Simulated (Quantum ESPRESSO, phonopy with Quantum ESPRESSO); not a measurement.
# Grüneisen parameters and expansion of HfN (Fm-3m), part 5 of 7

Which modes of HfN drive its thermal expansion?

Quantum ESPRESSO 7.5; DFT PBEsol, scalar-relativistic, plane waves, GBRV ultrasoft pseudopotentials.

So far. Step 3 (Finding the static equilibrium): After the last step pw.x solved the final cell once more on a basis chosen for it, which moves the energy without moving the atoms. Step 4 (Ground state at this cell): On a basis chosen for the relaxed cell the pressure is -0.022 GPa, small enough for phonons.

The database entry behind the starting cell differs from later determinations by our own check (about 0.3 % short), so it need not match the best structure at ambient conditions.

### 7. Phonons, V/V0 1

This step: DFT PBEsol, scalar-relativistic, plane waves, GBRV ultrasoft pseudopotentials (phonopy with Quantum ESPRESSO 4.10.0 / 7.5).

Run time: 6.5 min. Hardware: 8 threads of Arm Neoverse V1, shared host; 52 min of CPU time.

Numbers from this step:

- point group: m-3m
- highest frequency: 543.4 cm⁻¹
- Debye temperature from the second moment: 714 K
- lowest frequency on the path: 0 cm⁻¹
- zero-point energy: 0.1234 eV/cell
- Γ frequencies: 0, 0, 0, 509.4, 509.4, 509.4 cm⁻¹ (negative: imaginary)

Phonopy, no LO-TO term. The phonon branches at the labelled points (cm⁻¹):

```
    point  branch 1  branch 2  branch 3  branch 4  branch 5  branch 6
        Γ         0         0         0       509       509       509
  halfway       103       103       150       506       524       524
        X       149       149       172       495       515       515
  halfway       148       153       169       500       517       518
        U       147       159       162       514       522       524
jump to K       147       159       162       514       522       524
  halfway       104       117       146       521       526       531
        Γ         0         0         0       509       509       509
  halfway        97        97       127       521       525       525
        L       127       127       173       535       543       543
  halfway       139       142       170       526       531       534
        W       155       155       160       518       518       523
  halfway       150       155       166       505       519       519
        X       149       149       172       495       515       515
```

The phonon branches as a text plot (rows in cm⁻¹):

```
    532 |    *****       **********         *****************
    509 |******************      ***********            *********
    487 |          ****                                        **
    464 |
    442 |
    419 |
    396 |
    374 |
    351 |
    328 |
    306 |
    283 |
    260 |
    238 |
    215 |
    192 |
    170 |       ****************               ******************
    147 |     **  ************  *            **      ************
    125 |    *  **            *****         *  *******
    102 |     **                ***        ****
     79 |  ***                   ****    ***
     57 | ***                      ***   **
     34 | *                          *  *
     11 |*                            **
         Γ           X  U|K            Γ         L        W     X
```

Harmonic. Thermo, by row:

```
T (K)  F_vib (meV/atom)  S (J/mol-atom/K)  C_V (J/mol-atom/K)
    0             61.68                 0                   0
   50              61.5             1.452               3.984
  100             59.56             6.103                9.38
  150             55.22             10.58               12.84
  200             48.66             14.68               15.73
  250             40.06             18.45               17.95
  300              29.6             21.87               19.55
  350             17.45             24.97               20.71
  400              3.77              27.8               21.55
  450            -11.31             30.37               22.18
  500            -27.67             32.73               22.65
  550            -45.21             34.91               23.01
  600            -63.83             36.93                23.3
  650            -83.46              38.8               23.53
  700              -104             40.55               23.71
  750            -125.5             42.19               23.86
  800            -147.7             43.74               23.99
  850            -170.8              45.2               24.09
  900            -194.6             46.58               24.18
  950              -219             47.88               24.26
 1000            -244.2             49.13               24.32
```

The modes has structure finer than the step of the table below, so its rows give means over 25 cm⁻¹, whole bins alone (the curve runs from -10 to 570 cm⁻¹). Peaks (cm⁻¹: height): Hf 143.1: 0.0548, 164.9: 0.0565; N 525.8: 0.137.

Phonopy on the run's constants, 21x21x21 mesh, Gaussian sigma 4.1 cm⁻¹. Modes against wavenumber; means over each step; values in 1/cm⁻¹/cell:

```
wavenumber (cm⁻¹)       Hf        N
               25   3.2e-4   2.4e-5
               50  0.00138   9.0e-5
               75  0.00381   2.0e-4
              100   0.0102   3.5e-4
              125   0.0335   5.0e-4
              150   0.0450   5.2e-4
              175   0.0239   1.5e-4
              200   6.0e-7        0
              225        0        0
              250        0        0
              275        0        0
              300        0        0
              325        0        0
              350        0        0
              375        0        0
              400        0        0
              425        0        0
              450        0        0
              475        0   1.7e-5
              500   2.2e-4   0.0126
              525  0.00154   0.0966
              550   7.0e-5  0.00881
```

No LO-TO term. Modes at Γ, with each element's share of the kinetic energy:

```
mode  frequency (cm⁻¹)  symmetry  Hf %  N %
   1               0.0       T1u    93    7
   2               0.0       T1u    93    7
   3               0.0       T1u    93    7
   4             509.4       T1u     7   93
   5             509.4       T1u     7   93
   6             509.4       T1u     7   93
```

Displacements in mode 6 (509.4 cm⁻¹), the largest set to 1:
```
Hf1  0.00  0.01 -0.08
N2   0.01 -0.13  1.00
```

No mode is imaginary beyond numerical noise along the path.

The time given is that of the 2 pw.x runs on displaced cells behind this step.

### 8. Ground state at this cell, V/V0 1.015

A tight ground state at this cell gives the energy of this member; its pressure is the stress at this cutoff, which can carry an offset from the finite basis.

This step: DFT PBEsol, scalar-relativistic, plane waves, GBRV ultrasoft pseudopotentials (Quantum ESPRESSO 7.5).

System of this step: HfN. The structure is cubic, space group Fm-3m (No. 225). Conventional cell: a = 4.519 Å, b = 4.519 Å, c = 4.519 Å, α = 90.00°, β = 90.00°, γ = 90.00°. Hf has 6 N at 2.26 Å nearest. N has 6 Hf at 2.26 Å nearest. Farther neighbours and most contacts between anions are not listed.

Contents of scf.in:

```
&control
   calculation = 'scf'
   prefix = 'x'
   outdir = './tmp'
   pseudo_dir = './pseudo'
   tprnfor = .true.
   tstress = .true.
/
&system
   ibrav = 0
   nat = 2
   ntyp = 2
   ecutwfc = 45.0
   ecutrho = 270.0
   occupations = 'smearing'
   smearing = 'mv'
   degauss = 0.02
/
&electrons
   conv_thr = 1.0d-12
   mixing_beta = 0.7
   electron_maxstep = 100
/
ATOMIC_SPECIES
 Hf    178.4900  Hf.upf
 N      14.0070  N.upf
CELL_PARAMETERS angstrom
     0.000000000    2.259627475    2.259627475
     2.259627475    0.000000000    2.259627475
     2.259627475    2.259627475    0.000000000
ATOMIC_POSITIONS crystal
 Hf     0.000000000   0.000000000   0.000000000
 N      0.500000000   0.500000000   0.500000000
K_POINTS automatic
 14 14 14 0 0 0
```

Launch:

```bash
$ OMP_NUM_THREADS=1 mpirun -n 8 pw.x -nk 8 -in scf.in > scf.out
```

What it wrote:

```text
[banner, memory and clock lines left out]
Program PWSCF v.7.5

     Message from routine setup:
     using ibrav=0 with symmetry is DISCOURAGED, use correct ibrav instead

     G-vector sticks info

     bravais-lattice index     =            0
     lattice parameter (alat)  =       6.0388  a.u.
     unit-cell volume          =     155.7174 (a.u.)^3
     number of atoms/cell      =            2
     number of atomic types    =            2
[...]
Computing stress (Cartesian axis) and pressure

     negative rho (up, down):  1.143E-01 0.000E+00
          total   stress  (Ry/bohr**3)                   (kbar)     P=      -42.00
  -0.00028549   0.00000000   0.00000000          -42.00        0.00        0.00
   0.00000000  -0.00028549   0.00000000            0.00      -42.00        0.00
   0.00000000   0.00000000  -0.00028549            0.00        0.00      -42.00

     XML data file, charge density, pseudopotentials, collected wavefunctions
[key lines of the parts left out:]
!    total energy              =    -178.90901936 Ry
the Fermi energy is    18.6957 ev
convergence has been achieved in  12 iterations
```

The job ended after 3.7 s (8 MPI ranks).

The run ends at a pressure of -4.20 GPa.

### 9. Forces on a displaced cell

One atom (for the harmonic constants) or a pair of atoms (for the cubic ones) is moved by a few hundredths of an ångström; the forces on all atoms give a column of force constants. The threshold is tight because the forces are small.

System of this step: HfN. It takes space group Imm2 (No. 44, orthorhombic). The conventional cell has a = 6.391 Å, b = 9.039 Å, c = 6.391 Å, α = 90.00°, β = 90.00°, γ = 90.00°. Nearest to Hf lie 6 N at 2.25 to 2.27 Å. Hf has 6 N at 2.26 Å nearest. Nearest to Hf lie 6 N at 2.26 Å. Nearest to N lie 6 Hf at 2.26 Å. Farther neighbours and most contacts between anions are not listed.

Contents of disp-00001.in:

```
&control
   calculation = 'scf'
   prefix = 'x'
   outdir = './tmp'
   pseudo_dir = './pseudo'
   tprnfor = .true.
   disk_io = 'none'
/
&system
   ibrav = 0
   nat = 16
   ntyp = 2
   ecutwfc = 45.0
   ecutrho = 270.0
   occupations = 'smearing'
   smearing = 'mv'
   degauss = 0.02
/
&electrons
   conv_thr = 1.0d-11
   mixing_beta = 0.7
   electron_maxstep = 100
/
ATOMIC_SPECIES
 Hf    178.4900  Hf.upf
 N      14.0070  N.upf
CELL_PARAMETERS angstrom
     0.000000000    4.519254950    4.519254950
     4.519254950    0.000000000    4.519254950
     4.519254950    4.519254950    0.000000000
ATOMIC_POSITIONS crystal
 Hf     0.003129307   0.000000000   0.000000000
 Hf     0.500000000   0.000000000   0.000000000
 Hf     0.000000000   0.500000000   0.000000000
 Hf     0.500000000   0.500000000   0.000000000
 Hf     0.000000000   0.000000000   0.500000000
 Hf     0.500000000   0.000000000   0.500000000
 Hf     0.000000000   0.500000000   0.500000000
 Hf     0.500000000   0.500000000   0.500000000
 N      0.250000000   0.250000000   0.250000000
 N      0.750000000   0.250000000   0.250000000
 N      0.250000000   0.750000000   0.250000000
 N      0.750000000   0.750000000   0.250000000
 N      0.250000000   0.250000000   0.750000000
 N      0.750000000   0.250000000   0.750000000
 N      0.250000000   0.750000000   0.750000000
 N      0.750000000   0.750000000   0.750000000
K_POINTS automatic
 6 6 6 0 0 0
```

Launch:

```bash
$ OMP_NUM_THREADS=1 mpirun -n 4 pw.x -nk 4 -in disp-00001.in > disp-00001.out
```

What it wrote:

```text
[banner, memory and clock lines left out]
Program PWSCF v.7.5

     Message from routine setup:
     using ibrav=0 with symmetry is DISCOURAGED, use correct ibrav instead

     G-vector sticks info

     bravais-lattice index     =            0
     lattice parameter (alat)  =      12.0776  a.u.
     unit-cell volume          =    1245.7392 (a.u.)^3
     number of atoms/cell      =           16
     number of atomic types    =            2
[...]
atom    2 type  1   force =     0.00000000    0.00139212    0.00139212
     atom    3 type  1   force =     0.00078222    0.00014755    0.00060829
[...]
atom   15 type  2   force =     0.00003841    0.00049239    0.00049239
     atom   16 type  2   force =    -0.00000830    0.00028624    0.00028624

     Total force =     0.012553     Total SCF correction =     0.000005
     Message from routine punch:
     Nothing written, as per user request (disk_io='none')
[key lines of the parts left out:]
!    total energy              =   -1431.27654849 Ry
the Fermi energy is    18.6705 ev
convergence has been achieved in  17 iterations
```

Elapsed: 6.9 min, on 4 MPI ranks; 27 min of CPU time.

### 10. Lattice dynamics at this volume, V/V0 1.015

This step: DFT PBEsol, scalar-relativistic, plane waves, GBRV ultrasoft pseudopotentials (phonopy with Quantum ESPRESSO 4.10.0 / 7.5).

It took 7.1 min on 8 threads.

Phonopy, no LO-TO term. The phonon branches at the labelled points (cm⁻¹):

```
    point  branch 1  branch 2  branch 3  branch 4  branch 5  branch 6
        Γ         0         0         0       495       495       495
  halfway       101       101       144       492       510       510
        X       146       146       168       480       501       501
  halfway       146       150       165       486       503       504
        U       143       156       157       499       507       510
jump to K       143       156       157       499       507       510
  halfway       102       113       141       507       512       516
        Γ         0         0         0       495       495       495
  halfway        94        94       122       506       511       511
        L       122       122       167       520       529       529
  halfway       135       138       164       512       517       520
        W       152       152       155       504       504       510
  halfway       147       151       162       490       505       505
        X       146       146       168       480       501       501
```

The phonon branches as a text plot (rows in cm⁻¹):

```
    518 |     ****       **********         *****************
    496 |******************     *************           *********
    474 |         *****                                        **
    452 |
    430 |
    408 |
    386 |
    364 |
    342 |
    320 |
    298 |
    276 |
    254 |
    232 |
    209 |
    187 |
    165 |       ****************               ******************
    143 |     **  ************  *            **      ************
    121 |    *  **            *****         *  *******
     99 |     **                ***        ****
     77 |  ***                   ****    ***
     55 | ***                      **    **
     33 | *                          *  *
     11 |*                            **
         Γ           X  U|K            Γ         L        W     X
```

No mode is imaginary beyond numerical noise along the path. The highest zone-centre mode (no LO–TO term) moved by -2.9 % for a volume change of +1.5 %.

The time given is that of the 2 pw.x runs on displaced cells behind this step.

### 11. Ground state at this cell, V/V0 0.985

A tight ground state at this cell gives the energy of this member; its pressure is the stress at this cutoff, which can carry an offset from the finite basis.

This step: DFT PBEsol, scalar-relativistic, plane waves, GBRV ultrasoft pseudopotentials (Quantum ESPRESSO 7.5).

System of this step: HfN. The structure is cubic, space group Fm-3m (No. 225). The conventional cell has a = 4.474 Å, b = 4.474 Å, c = 4.474 Å, α = 90.00°, β = 90.00°, γ = 90.00°. Nearest to Hf lie 6 N at 2.24 Å. Nearest to N lie 6 Hf at 2.24 Å. Farther neighbours and most contacts between anions are not listed.

Changes to scf.in since step 8:

```diff
@@ -27,5 +27,5 @@
 CELL_PARAMETERS angstrom
-     0.000000000    2.259627475    2.259627475
-     2.259627475    0.000000000    2.259627475
-     2.259627475    2.259627475    0.000000000
+     0.000000000    2.237142128    2.237142128
+     2.237142128    0.000000000    2.237142128
+     2.237142128    2.237142128    0.000000000
 ATOMIC_POSITIONS crystal
```

Launch:

```bash
$ OMP_NUM_THREADS=1 mpirun -n 8 pw.x -nk 8 -in scf.in > scf.out
```

What it wrote:

```text
[banner, memory and clock lines left out]
Program PWSCF v.7.5

     Message from routine setup:
     using ibrav=0 with symmetry is DISCOURAGED, use correct ibrav instead

     G-vector sticks info

     bravais-lattice index     =            0
     lattice parameter (alat)  =       5.9787  a.u.
     unit-cell volume          =     151.1149 (a.u.)^3
     number of atoms/cell      =            2
     number of atomic types    =            2
[...]
Computing stress (Cartesian axis) and pressure

     negative rho (up, down):  1.143E-01 0.000E+00
          total   stress  (Ry/bohr**3)                   (kbar)     P=       45.14
   0.00030686  -0.00000000   0.00000000           45.14       -0.00        0.00
   0.00000000   0.00030686  -0.00000000            0.00       45.14       -0.00
   0.00000000   0.00000000   0.00030686            0.00        0.00       45.14

     XML data file, charge density, pseudopotentials, collected wavefunctions
[key lines of the parts left out:]
!    total energy              =    -178.90890439 Ry
the Fermi energy is    19.2835 ev
convergence has been achieved in  13 iterations
```

The job ended after 4.1 s (8 MPI ranks).

The run ends at a pressure of 4.51 GPa.

### 12. Forces on a displaced cell

One atom (for the harmonic constants) or a pair of atoms (for the cubic ones) is moved by a few hundredths of an ångström; the forces on all atoms give a column of force constants. The threshold is tight because the forces are small.

System of this step: HfN. It takes space group Imm2 (No. 44, orthorhombic). The conventional cell has a = 6.328 Å, b = 8.949 Å, c = 6.328 Å, α = 90.00°, β = 90.00°, γ = 90.00°. Hf has 6 N at 2.22 to 2.25 Å nearest. Hf has 6 N at 2.24 Å nearest. Nearest to Hf lie 6 N at 2.24 Å. Nearest to N lie 6 Hf at 2.24 Å. Farther neighbours and most contacts between anions are not listed.

Changes to disp-00001.in since step 9:

```diff
@@ -27,7 +27,7 @@
 CELL_PARAMETERS angstrom
-     0.000000000    4.519254950    4.519254950
-     4.519254950    0.000000000    4.519254950
-     4.519254950    4.519254950    0.000000000
+     0.000000000    4.474284255    4.474284255
+     4.474284255    0.000000000    4.474284255
+     4.474284255    4.474284255    0.000000000
 ATOMIC_POSITIONS crystal
- Hf     0.003129307   0.000000000   0.000000000
+ Hf     0.003160759   0.000000000   0.000000000
  Hf     0.500000000   0.000000000   0.000000000
```

Launch:

```bash
$ OMP_NUM_THREADS=1 mpirun -n 4 pw.x -nk 4 -in disp-00001.in > disp-00001.out
```

What it wrote:

```text
[banner, memory and clock lines left out]
Program PWSCF v.7.5

     Message from routine setup:
     using ibrav=0 with symmetry is DISCOURAGED, use correct ibrav instead

     G-vector sticks info

     bravais-lattice index     =            0
     lattice parameter (alat)  =      11.9574  a.u.
     unit-cell volume          =    1208.9193 (a.u.)^3
     number of atoms/cell      =           16
     number of atomic types    =            2
[...]
atom    2 type  1   force =    -0.00000000    0.00159904    0.00159904
     atom    3 type  1   force =     0.00089808    0.00014218    0.00069932
[...]
atom   15 type  2   force =     0.00004269    0.00049364    0.00049364
     atom   16 type  2   force =    -0.00000864    0.00029727    0.00029727

     Total force =     0.014334     Total SCF correction =     0.000008
     Message from routine punch:
     Nothing written, as per user request (disk_io='none')
[key lines of the parts left out:]
!    total energy              =   -1431.27590316 Ry
the Fermi energy is    19.2559 ev
convergence has been achieved in  16 iterations
```

The job ended after 6.6 min (4 MPI ranks).

### 13. Lattice dynamics at this volume, V/V0 0.985

This step: DFT PBEsol, scalar-relativistic, plane waves, GBRV ultrasoft pseudopotentials (phonopy with Quantum ESPRESSO 4.10.0 / 7.5).

Elapsed: 6.6 min, on 8 threads; 53 min of CPU time.

No mode is imaginary beyond numerical noise along the path. The highest zone-centre mode (no LO–TO term) moved by +3.0 % for a volume change of -1.5 %.

The time given is that of the 2 pw.x runs on displaced cells behind this step.

### 14. Self-consistent run, V/V0 1.03

A tight ground state at this cell gives the energy of this member; its pressure is the stress at this cutoff, which can carry an offset from the finite basis.

This step: DFT PBEsol, scalar-relativistic, plane waves, GBRV ultrasoft pseudopotentials (Quantum ESPRESSO 7.5).

System of this step: HfN. It takes space group Fm-3m (No. 225, cubic). Conventional cell: a = 4.541 Å, b = 4.541 Å, c = 4.541 Å, α = 90.00°, β = 90.00°, γ = 90.00°. Nearest to Hf lie 6 N at 2.27 Å. Nearest to N lie 6 Hf at 2.27 Å. Farther neighbours and most contacts between anions are not listed.

Changes to scf.in since step 11:

```diff
@@ -27,5 +27,5 @@
 CELL_PARAMETERS angstrom
-     0.000000000    2.237142128    2.237142128
-     2.237142128    0.000000000    2.237142128
-     2.237142128    2.237142128    0.000000000
+     0.000000000    2.270704257    2.270704257
+     2.270704257    0.000000000    2.270704257
+     2.270704257    2.270704257    0.000000000
 ATOMIC_POSITIONS crystal
```

Launch:

```bash
$ OMP_NUM_THREADS=1 mpirun -n 8 pw.x -nk 8 -in scf.in > scf.out
```

What it wrote:

```text
[banner, memory and clock lines left out]
Program PWSCF v.7.5

     Message from routine setup:
     using ibrav=0 with symmetry is DISCOURAGED, use correct ibrav instead

     G-vector sticks info

     bravais-lattice index     =            0
     lattice parameter (alat)  =       6.0684  a.u.
     unit-cell volume          =     158.0186 (a.u.)^3
     number of atoms/cell      =            2
     number of atomic types    =            2
[...]
Computing stress (Cartesian axis) and pressure

     negative rho (up, down):  1.143E-01 0.000E+00
          total   stress  (Ry/bohr**3)                   (kbar)     P=      -80.64
  -0.00054820  -0.00000000  -0.00000000          -80.64       -0.00       -0.00
  -0.00000000  -0.00054820  -0.00000000           -0.00      -80.64       -0.00
  -0.00000000  -0.00000000  -0.00054820           -0.00       -0.00      -80.64

     XML data file, charge density, pseudopotentials, collected wavefunctions
[key lines of the parts left out:]
!    total energy              =    -178.90810699 Ry
the Fermi energy is    18.4128 ev
convergence has been achieved in  12 iterations
```

Run time: 3.8 s. Hardware: 8 MPI ranks.

The run ends at a pressure of -8.06 GPa.

[end of part 5 of 7]

[Logs are printed without paths, hosts, clocks, repeated set-up lines and the standing remarks that a program may print on its own settings, such as how far it seeks lower states.]

[Hosts, paths, dates, database ids (printed as entryN), source tags and the programs' standing remarks are cut or masked in the printed files.]

[A step with changed settings may run another functional than the one named; its input shows which.]

[Of the runs on displaced cells, only some may be shown.]
